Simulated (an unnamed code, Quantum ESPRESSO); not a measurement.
**CdS (Hawleyite): third-order response**

Which lines does CdS (Hawleyite) show in Raman and infrared spectra?

Method: DFT LDA, scalar-relativistic, plane waves, PseudoDojo norm-conserving pseudopotentials, in Quantum ESPRESSO 8.0 development, patched.

## (1) The starting structure

Symmetry: F-43m, No. 216, cubic system. The conventional cell has a = 5.833 Å, b = 5.833 Å, c = 5.833 Å, α = 90.00°, β = 90.00°, γ = 90.00°. Cd has 4 S at 2.53 Å nearest. Nearest to S lie 4 Cd at 2.53 Å. Farther neighbours and most contacts between anions are not listed.

Structure file:

```
CELL_PARAMETERS angstrom
-2.91650 0.00000 2.91650
0.00000 2.91650 2.91650
-2.91650 2.91650 0.00000
ATOMIC_POSITIONS crystal
Cd 0.00000 0.00000 0.00000
S 0.25000 0.25000 0.25000
```

## (2) A first look

Before anything dear is run, a loose run with smearing shows whether this is a metal and how far the cell is from rest.

Contents of probe.in:

```
&control
   calculation = 'scf'
   prefix = 'x'
   outdir = './tmp'
   pseudo_dir = './pseudo'
   tprnfor = .true.
   tstress = .true.
   verbosity = 'high'
/
&system
   ibrav = 2
   celldm(1) = 11.02277248
   nat = 2
   ntyp = 2
   ecutwfc = 94.0
   occupations = 'smearing'
   smearing = 'gaussian'
   degauss = 0.01
/
&electrons
   conv_thr = 1.0d-07
   mixing_beta = 0.7
   electron_maxstep = 100
/
ATOMIC_SPECIES
 Cd    112.4140  Cd.upf
 S      32.0600  S.upf
ATOMIC_POSITIONS crystal
 Cd     0.000000000   0.000000000   0.000000000
 S      0.250000000   0.250000000   0.250000000
K_POINTS automatic
 6 6 6 0 0 0
```

Launch:

```sh
$ OMP_NUM_THREADS=1 mpirun -n 8 pw.x -nk 8 -in probe.in > probe.out
```

Log:

```text
[banners, grids, parts of the stress and lines that vanish by symmetry left out]
Program PWSCF v.8.0dev
     In Cd.upf r*V + 2Z of the local potential adds  1.5E-02 Ry bohr^3 between 6 and 10 bohr.
     Times the mean valence density, that enters the energy per atom
[...]
kinetic-energy cutoff     =      94.0000  Ry
     charge density cutoff     =     376.0000  Ry
     scf convergence threshold =      1.0E-07
[...]
Exchange-correlation= SLA-PW-NOGX-NOGC
                           (   1   4   0   0   0   0   0)
[...]
24 Sym. Ops. (no inversion) found
[...]
(     0          1          0      )
                  (     0          0          1      )
[...]
(  0.0000000  1.0000000  0.0000000 )
                  (  0.0000000  0.0000000  1.0000000 )
[...]
(     1          0         -1      )
[...]
(  0.0000000  1.0000000  0.0000000 )
[...]
(    -1          0          1      )
                  (    -1          0          0      )
[...]
(  0.0000000  0.0000000  1.0000000 )
                  (  0.0000000 -1.0000000  0.0000000 )
[...]
number of k points=    16  Gaussian smearing, width (Ry)=  0.0100
[...]
End of self-consistent calculation
[...]
the Fermi energy is     7.1472 ev
!    total energy              =    -372.77598367 Ry
[...]
convergence has been achieved in   7 iterations
[...]
atom    1 type  1   force =    -0.00000000   -0.00000000   -0.00000000
     atom    2 type  2   force =     0.00000000    0.00000000    0.00000000
[...]
Total force =     0.000000     Total SCF correction =     0.000000
[...]
total   stress  (Ry/bohr**3)                   (kbar)     P=      -27.33
[...]
XML data file, charge density, pseudopotentials, collected wavefunctions

   JOB DONE.
```

Elapsed: 4.3 s, on 8 MPI ranks of Arm Neoverse V1, shared host; 34 s of CPU time.

Read from the output:

```yaml
volume_per_atom: 24.81 Å³
pressure: -2.733 GPa
gap_on_the_k_mesh: 0.8604 eV
```

A gap of 0.86 eV opens on this mesh, so the crystal is taken as an insulator; the start stands at -2.7 GPa.

## (3) Relaxation

The harmonic expansion starts where the forces on the atoms vanish, and stress shifts the frequencies, so cell and atoms are relaxed with tight thresholds.

Contents of relax.in:

```
&control
   calculation = 'vc-relax'
   prefix = 'x'
   outdir = './tmp'
   pseudo_dir = './pseudo'
   tprnfor = .true.
   tstress = .true.
   forc_conv_thr = 2.0d-05
   etot_conv_thr = 1.0d-07
   nstep = 40
/
&system
   ibrav = 2
   celldm(1) = 11.02277248
   nat = 2
   ntyp = 2
   ecutwfc = 94.0
   occupations = 'fixed'
   nbnd = 15
/
&electrons
   conv_thr = 1.0d-11
   mixing_beta = 0.7
   electron_maxstep = 100
/
&ions
/
&cell
   press_conv_thr = 0.2
/
ATOMIC_SPECIES
 Cd    112.4140  Cd.upf
 S      32.0600  S.upf
ATOMIC_POSITIONS crystal
 Cd     0.000000000   0.000000000   0.000000000
 S      0.250000000   0.250000000   0.250000000
K_POINTS automatic
 8 8 8 0 0 0
```

Launch:

```sh
$ OMP_NUM_THREADS=1 mpirun -n 8 pw.x -nk 8 -in relax.in > relax.out
```

Log:

```text
[banners, grids, parts of the stress and lines that vanish by symmetry left out]
[banner, memory and clock lines left out]
Program PWSCF v.8.0dev

[...]
kinetic-energy cutoff     =      94.0000  Ry
     charge density cutoff     =     376.0000  Ry
     scf convergence threshold =      1.0E-11
[...]
energy convergence thresh.=      1.0E-07
     force convergence thresh. =      2.0E-05
     press convergence thresh. =      2.0E-01
     Exchange-correlation= SLA-PW-NOGX-NOGC
                           (   1   4   0   0   0   0   0)
[...]
24 Sym. Ops. (no inversion) found
[...]
number of k points=    29
[...]
End of self-consistent calculation
[...]
highest occupied, lowest unoccupied level (ev):     6.7030    7.5652
!    total energy              =    -372.77619835 Ry
[...]
convergence has been achieved in  10 iterations
[...]
atom    1 type  1   force =    -0.00000000    0.00000000    0.00000000
     atom    2 type  2   force =     0.00000000    0.00000000   -0.00000000
     Total force =     0.000000     Total SCF correction =     0.000000
[...]
total   stress  (Ry/bohr**3)                   (kbar)     P=      -27.15
[...]
number of bfgs steps    =   0
[...]
CELL_PARAMETERS (alat= 11.02277248)
[...]
ATOMIC_POSITIONS (crystal)
Cd               0.0000000000        0.0000000000        0.0000000000
S                0.2500000000        0.2500000000        0.2500000000
[...]
New effective cutoffs (rho, wfc):  379.10   94.87
[...]
End of self-consistent calculation
[...]
highest occupied, lowest unoccupied level (ev):     6.9028    7.7943
!    total energy              =    -372.77691443 Ry
[...]
convergence has been achieved in   7 iterations
[...]
atom    1 type  1   force =    -0.00000000    0.00000000   -0.00000000
     atom    2 type  2   force =     0.00000000    0.00000000    0.00000000
     Total force =     0.000000     Total SCF correction =     0.000000
[...]
total   stress  (Ry/bohr**3)                   (kbar)     P=      -18.42
[...]
number of bfgs steps    =   1
[...]
CELL_PARAMETERS (alat= 11.02277248)
[...]
ATOMIC_POSITIONS (crystal)
Cd              -0.0000000000       -0.0000000000        0.0000000000
S                0.2500000000        0.2500000000        0.2500000000
[...]
New effective cutoffs (rho, wfc):  384.43   96.21
[...]
End of self-consistent calculation
[...]
highest occupied, lowest unoccupied level (ev):     7.2106    8.1460
!    total energy              =    -372.77744919 Ry
[...]
convergence has been achieved in   8 iterations
[...]
atom    1 type  1   force =    -0.00000000   -0.00000000   -0.00000000
     atom    2 type  2   force =     0.00000000    0.00000000    0.00000000
     Total force =     0.000000     Total SCF correction =     0.000000
[...]
total   stress  (Ry/bohr**3)                   (kbar)     P=       -4.34
[...]
number of bfgs steps    =   2
[...]
CELL_PARAMETERS (alat= 11.02277248)
[...]
ATOMIC_POSITIONS (crystal)
[...]
New effective cutoffs (rho, wfc):  386.06   96.61
[...]
End of self-consistent calculation
[...]
highest occupied, lowest unoccupied level (ev):     7.3058    8.2544
!    total energy              =    -372.77747833 Ry
[...]
convergence has been achieved in   8 iterations
[...]
atom    1 type  1   force =     0.00000000   -0.00000000   -0.00000000
     atom    2 type  2   force =     0.00000000   -0.00000000   -0.00000000
     Total force =     0.000000     Total SCF correction =     0.000000
[...]
total   stress  (Ry/bohr**3)                   (kbar)     P=        0.18
[...]
number of bfgs steps    =   3
[...]
CELL_PARAMETERS (alat= 11.02277248)
[...]
ATOMIC_POSITIONS (crystal)
[...]
New effective cutoffs (rho, wfc):  385.99   96.60
[...]
End of self-consistent calculation
[...]
highest occupied, lowest unoccupied level (ev):     7.3020    8.2501
!    total energy              =    -372.77747837 Ry
[...]
convergence has been achieved in   5 iterations
[...]
atom    1 type  1   force =     0.00000000   -0.00000000   -0.00000000
     atom    2 type  2   force =     0.00000000    0.00000000   -0.00000000
     Total force =     0.000000     Total SCF correction =     0.000000
[...]
total   stress  (Ry/bohr**3)                   (kbar)     P=       -0.00
[...]
bfgs converged in   5 scf cycles and   4 bfgs steps
[...]
End of BFGS Geometry Optimization
     Final enthalpy           =    -372.7774783739 Ry
     File ./tmp/x.bfgs deleted, as requested
[...]
CELL_PARAMETERS (alat= 11.02277248)
[...]
ATOMIC_POSITIONS (crystal)
Cd              -0.0000000000       -0.0000000000        0.0000000000
S                0.2500000000        0.2500000000        0.2500000000
[...]
Final scf calculation at the relaxed structure.
[...]
kinetic-energy cutoff     =      94.0000  Ry
     charge density cutoff     =     376.0000  Ry
     scf convergence threshold =      1.0E-13
[...]
press convergence thresh. =      2.0E-01
     Exchange-correlation= SLA-PW-NOGX-NOGC
                           (   1   4   0   0   0   0   0)
[...]
24 Sym. Ops. (no inversion) found
[...]
number of k points=    29
[...]
End of self-consistent calculation
[...]
highest occupied, lowest unoccupied level (ev):     7.3020    8.2501
!    total energy              =    -372.77722194 Ry
[...]
convergence has been achieved in  11 iterations
[...]
atom    1 type  1   force =    -0.00000000   -0.00000000    0.00000000
     atom    2 type  2   force =     0.00000000    0.00000000   -0.00000000
     Total force =     0.000000     Total SCF correction =     0.000000
[...]
total   stress  (Ry/bohr**3)                   (kbar)     P=       -1.66
[...]
XML data file, charge density, pseudopotentials, collected wavefunctions
```

It took 38 s on 8 MPI ranks; 5 min of CPU time.

The steps of the relaxation:

```tsv
step	energy less that of the first step (eV)	largest force (eV/Å)	pressure (GPa)	volume (Å³)
1	0.0000	0.0000	-2.71	49.62
2	-0.0097	0.0000	-1.84	48.93
3	-0.0170	0.0000	-0.43	47.92
4	-0.0174	0.0000	0.02	47.61
5	-0.0174	0.0000	0.00	47.63
6	-0.0139	0.0000	-0.17	47.63
```

```tsv
conventional cell, symmetrised	before	after	change
a (Å)	5.833	5.754	-1.4 %
b (Å)	5.833	5.754	-1.4 %
c (Å)	5.833	5.754	-1.4 %
volume (Å³/atom)	24.81	23.81	-4.0 %
```

Final coordinates:

```xyz
2
Lattice="-2.8770 0.0000 2.8770 0.0000 2.8770 2.8770 -2.8770 2.8770 0.0000" Properties=species:S:1:pos:R:3 pbc="T T T"
Cd    0.0000    0.0000    0.0000
S    -1.4385    1.4385    1.4385
```

The last row of the table of steps is pw.x's closing run on a basis chosen anew for the final cell, so its energy can jump.

This step gave:

- volume per atom: 23.81 Å³
- pressure: -0.1660 GPa
- gap on the k-mesh: 0.9481 eV

The volume changes by -4.0 % from the cell with which this run began.

## (4) Self-consistent run for the response

The response is built on this ground state, so it is converged far tighter than an energy would need. With a gap, occupations are fixed, which also allows the response to an electric field.

Contents of scf.in:

```
&control
   calculation = 'scf'
   prefix = 'x'
   outdir = './tmp'
   pseudo_dir = './pseudo'
   tprnfor = .true.
   tstress = .true.
/
&system
   ibrav = 2
   celldm(1) = 10.87347432
   nat = 2
   ntyp = 2
   ecutwfc = 94.0
   occupations = 'fixed'
   nbnd = 15
/
&electrons
   conv_thr = 1.0d-12
   mixing_beta = 0.7
   electron_maxstep = 100
/
ATOMIC_SPECIES
 Cd    112.4140  Cd.upf
 S      32.0600  S.upf
ATOMIC_POSITIONS crystal
 Cd     0.000000000   0.000000000   0.000000000
 S      0.250000000   0.250000000   0.250000000
K_POINTS automatic
 8 8 8 0 0 0
```

Launch:

```sh
$ OMP_NUM_THREADS=1 mpirun -n 8 pw.x -nk 8 -in scf.in > scf.out
```

Log:

```text
[banners, grids, parts of the stress and lines that vanish by symmetry left out]
[banner, memory and clock lines left out]
Program PWSCF v.8.0dev

[...]
kinetic-energy cutoff     =      94.0000  Ry
     charge density cutoff     =     376.0000  Ry
     scf convergence threshold =      1.0E-12
[...]
Exchange-correlation= SLA-PW-NOGX-NOGC
                           (   1   4   0   0   0   0   0)
[...]
24 Sym. Ops. (no inversion) found
[...]
number of k points=    29
[...]
End of self-consistent calculation
[...]
highest occupied, lowest unoccupied level (ev):     7.3020    8.2501
!    total energy              =    -372.77722194 Ry
[...]
convergence has been achieved in  10 iterations
[...]
atom    1 type  1   force =     0.00000000    0.00000000   -0.00000000
     atom    2 type  2   force =    -0.00000000   -0.00000000    0.00000000
     Total force =     0.000000     Total SCF correction =     0.000000
[...]
total   stress  (Ry/bohr**3)                   (kbar)     P=       -1.66
[...]
XML data file, charge density, pseudopotentials, collected wavefunctions
```

It took 7.3 s on 8 MPI ranks.

The cell stands at -0.17 GPa, close enough for phonons.

[end of part 1 of 3]

[Host names and launcher messages were left out of these logs when they were recorded.]

[Logs are printed without paths, hosts, clocks, repeated set-up lines and the standing remarks that a program may print on its own settings, such as how far it seeks lower states.]

[Hosts, paths, dates, database ids (printed as entryN), source tags and the programs' standing remarks are cut or masked in the printed files.]
